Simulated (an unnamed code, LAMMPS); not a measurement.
# Molecular dynamics of glassy 45P2O5-55ZnO (mol %) (85 atoms), part 3 of 3

Wanted: a short trajectory of glassy 45P2O5-55ZnO (mol %) (85 atoms) with its pair distributions.

unnamed code; Kohn-Sham DFT, PBE, PAW (set soft_2), plane waves.

The cell: 18 P, 11 Zn and 56 O. The quench rate of 500 K/ps is orders of magnitude faster than experiment. The network of bonds at the start is that of the classical potential that made the cell. Sampling is at Γ alone, for a cell whose shortest periodic width is 11 Å.

So far, density (g/cm³): step 4 (local order late in the run) 3.07.

## (5) Single point at the last frame (continued)

Electrostatic potential energy in the ac plane at fractional y = 0.652, with atoms of P and Zn and O within 0.2 Å of it. With pseudopotentials it is smooth inside the atoms' cores, unlike the true potential.

Ten even steps from '_' (-38 eV) to '@' (11 eV), each cell a mean:
```
@@@@##::__--##@@@@@@@@@@@@@@@@@@@@@@%%**==++**##%%%%%%@@@@@@
@@@@@@##++**##%%%%@@@@@@@@@@@@@@@@@@@@%%++....==++....==@@@@
@@@@@@%%**++==**%%@@@@@@@@@@@@@@@@@@@@##==____--==____--%%@@
@@@@@@%%**==--++##@@@@@@@@@@@@@@@@@@%%++======**##++==**%%@@
%%@@@@%%##**++++%%@@@@@@@@@@@@@@@@@@--____--%%%%@@%%##++++**
++%%@@@@%%%%##%%%%@@@@@@@@@@@@%%%%%%--____==@@@@@@##--..__::
++%%@@@@@@@@@@@@@@@@@@@@@@@@%%##++++**++**%%@@@@@@##--____..
##%%@@@@@@@@@@@@@@@@@@@@@@@@##++::::++##@@@@@@@@@@%%++--::--
%%@@@@@@@@@@@@@@@@@@@@@@@@@@%%++----++%%@@@@@@@@@@@@%%######
##@@@@@@@@@@@@@@@@@@@@@@@@@@%%******##%%@@@@@@@@@@@@@@@@@@%%
%%@@@@@@@@@@@@@@@@@@@@@@@@%%**++**%%@@@@@@@@@@@@@@@@@@@@@@@@
@@@@@@@@@@@@@@@@@@@@@@%%####****##@@@@@@@@@@@@@@@@@@@@@@@@@@
@@@@@@@@@@@@@@@@@@@@##++....--**%%@@@@@@@@@@@@@@@@@@@@@@@@@@
@@@@@@@@@@@@@@@@@@%%**..______==%%@@@@@@@@%%%%@@@@@@@@@@@@@@
@@@@@@@@@@@@@@@@@@%%##::______++%%@@@@@@%%####%%@@@@@@@@@@@@
@@@@@@@@@@@@@@@@@@@@%%**==----::--##@@%%##****##%%@@@@@@@@@@
@@@@@@@@@@@@@@@@@@@@@@%%%%##::____++@@%%%%####%%%%@@@@@@@@@@
%%@@@@@@@@@@@@@@@@@@@@@@@@@@++::::##@@@@%%%%%%%%@@@@@@@@@@@@
..--##@@@@@@@@@@@@@@@@@@@@@@%%%%%%@@@@@@@@@@@@@@@@@@@@@@%%--
____**%%%%@@@@@@@@@@@@@@@@%%******%%@@@@@@@@@@@@@@@@@@@@##..
--==####%%%%@@@@@@@@@@@@%%++::..::++%%@@@@@@@@@@@@@@@@@@@@++
%%%%####%%%%@@@@@@@@@@@@%%==..____--####**%%@@@@@@@@@@@@@@@@
@@@@%%##**%%@@@@@@@@@@@@%%++::..::++**..__::%%@@@@@@@@@@@@@@
@@@@##::__--%%@@@@@@@@@@@@%%##****%%**..__..##@@@@@@@@@@@@@@
```
Columns run along a (10.6 Å; values clipped at the 3rd and 97th percentile), rows up along c (10.6 Å). Atoms in or near the plane, at fractional coordinates: P at (0.43, 0.42), Zn at (0.51, 0.10), Zn at (0.93, 0.73), O at (0.67, 0.03), O at (0.86, 0.90), O at (0.01, 0.19), O at (0.52, 0.30), O at (0.66, 0.78).

Valence density in the ac plane at fractional y = 0.652, with atoms of P and Zn and O within 0.2 Å of it. It is the smooth field of the valence electrons, not physical close to the nuclei.

Ten steps, logarithmic in the rise over the least value, from '0' (0 e/Å³) to '9' (25 e/Å³), each cell a mean:
```
013565210000000001234422233210
001333210000000000122223456420
000122221000000000122223466520
000123332100000001244322344321
100113332100000002566421122332
210012221000000012566420013785
210000110000000123344210014897
210000000000001244321000012564
210000000000001344210000001122
321000000000012332100000000123
220000000000123432100000000012
100000000111223331000000000001
000000001222223210000000000000
000000001223212210000111000000
000000000122123321001221100000
000000000011234553111221000000
000000000000135664211111000000
321000000000024553100000000012
653100000000012221000000000135
764200000000012221000000000136
543110000000025762111000000024
222111000000137983234310000001
012332100000025753466531000000
013565210000011222366531000000
```
Columns run along a (10.6 Å), rows up along c (10.6 Å). Atoms in or near the plane, at fractional coordinates: P at (0.43, 0.42), Zn at (0.51, 0.10), Zn at (0.93, 0.73), O at (0.67, 0.03), O at (0.86, 0.90), O at (0.01, 0.19), O at (0.52, 0.30), O at (0.66, 0.78).

Mean intrinsic-atomic-orbital charges: O -0.97, P +2.11, Zn +1.50 e.

A closer look about Zn24, one of the 11 Zn atoms: 14 atoms, nearest first, numbered in the order of the input, with positions taken from that point.

| atom | x | y | z | distance (Å) | bonds | intrinsic-atomic-orbital charge (e) | Fx | Fy | Fz (eV/Å) |
| --- | --- | --- | --- | --- | --- | --- | --- | --- | --- |
| Zn24 | 0.00 | 0.00 | 0.00 | 0.00 | 4 | 1.48 | -0.53 | 0.04 | 0.84 |
| O66 | -0.72 | -0.49 | -1.67 | 1.88 | 2 | -1.02 | -0.18 | 0.62 | -0.79 |
| O63 | 1.22 | 1.11 | 1.13 | 2.00 | 3 | -1.09 | -1.02 | -2.47 | 1.46 |
| O68 | -1.77 | -0.34 | 1.15 | 2.13 | 2 | -1.05 | 1.57 | -0.14 | -0.79 |
| O38 | 0.98 | -1.63 | 1.51 | 2.43 | 3 | -1.02 | -0.68 | -1.30 | -1.24 |
| O77 | 0.52 | 2.39 | -0.83 | 2.58 | 2 | -1.08 | 1.00 | 0.14 | 0.51 |
| P14 | 1.65 | 2.30 | 0.28 | 2.85 | 4 | 2.09 | -0.13 | 2.10 | -0.83 |
| O54 | -0.43 | -2.96 | -0.18 | 2.99 | 2 | -0.86 | 1.13 | 3.37 | 2.06 |
| P4 | -1.66 | 0.36 | -2.56 | 3.07 | 4 | 2.12 | -0.83 | -1.66 | 1.95 |
| P11 | 0.25 | -2.98 | 1.36 | 3.29 | 4 | 2.12 | 1.96 | -0.08 | -0.41 |
| O60 | 2.63 | -1.11 | -1.65 | 3.30 | 1 | -0.92 | -2.20 | 0.06 | -2.59 |
| P16 | -2.79 | 0.60 | 1.68 | 3.31 | 4 | 2.12 | -1.76 | -0.12 | 2.42 |
| Zn22 | 2.63 | -0.46 | 1.99 | 3.33 | 5 | 1.49 | 0.38 | 0.17 | 0.69 |
| O32 | -1.97 | 1.74 | -2.08 | 3.35 | 2 | -1.01 | 0.19 | 0.86 | 0.07 |

The column of bonds counts only the pairs O-P within 2.11 Å, O-Zn within 2.43 Å; other neighbours, such as metal atoms beside each other in a compound, aren't counted, and periodic images can show an atom twice.

## (6) What came out

| Property | Result |
| --- | --- |
| mean temperature, second half | 877.3 K |
| temperature swing, second half | 51.96 K |
| slope of the conserved energy against time, by least squares | 0.2915 meV/atom/ps |
| free energy per atom | -963.5195 eV/atom |
| pressure | -1.646 GPa |
| r.m.s. force component | 1.452 eV/Å |
| gap (highest filled to lowest empty level) | 2.107 eV |
| wall time of the 2 DFT runs | 32 min |

What this shows: Over the second half of 228 fs the temperature averages 877 K with swings of 52 K r.m.s. The conserved energy stays within 0.21 meV/atom, peak to peak. The count of bonds goes from 115 in the first frame to 113 in the last, by one set of cutoffs: 4 pairs passed out of them and 2 came within. The run spans 0.23 ps, too short for its means to be equilibrium values. Counting bonds as in the table, 84 % of O atoms have 2, all P atoms have 4 and 55 % of Zn atoms have 4 bonded neighbours. Counting bonds to P alone, not to Zn, 29 % of the oxygens join two of these atoms and 71 % one. The highest filled and lowest empty levels differ by 2.11 eV (at Γ alone); a semilocal functional tends to put such gaps too low. In a disordered cell it changes from sample to sample, and tail or defect levels can set it.

Caveats: The network of bonds at the start is that of the classical potential that made the cell; in DFT 4 of its 115 bonded pairs passed out of the cutoffs and 2 came within them. The pressure of -1.6 GPa is that of one thermal frame at a volume set beforehand, without the kinetic term.

Wall times in the study that this comes from, which may hold more runs than are used here (Zn11P18O56, 85 atoms), on shared hosts:

| program | run | level | k-mesh | cutoff | hardware | wall time |
| --- | --- | --- | --- | --- | --- | --- |
| unnamed code | dynamics of 228 steps | PBE | 1×1×1 | 420 eV | 4 threads of Arm Neoverse V1 | 32 min |
| unnamed code | SCF and DOS | PBE | 1×1×1 | 420 eV | 4 threads of Arm Neoverse V1 | 27 s |

[Logs are printed without paths, hosts, clocks, repeated set-up lines and the standing remarks that a program may print on its own settings, such as how far it seeks lower states.]

[Hosts, paths, dates, database ids (printed as entryN), source tags and the programs' standing remarks are cut or masked in the printed files.]
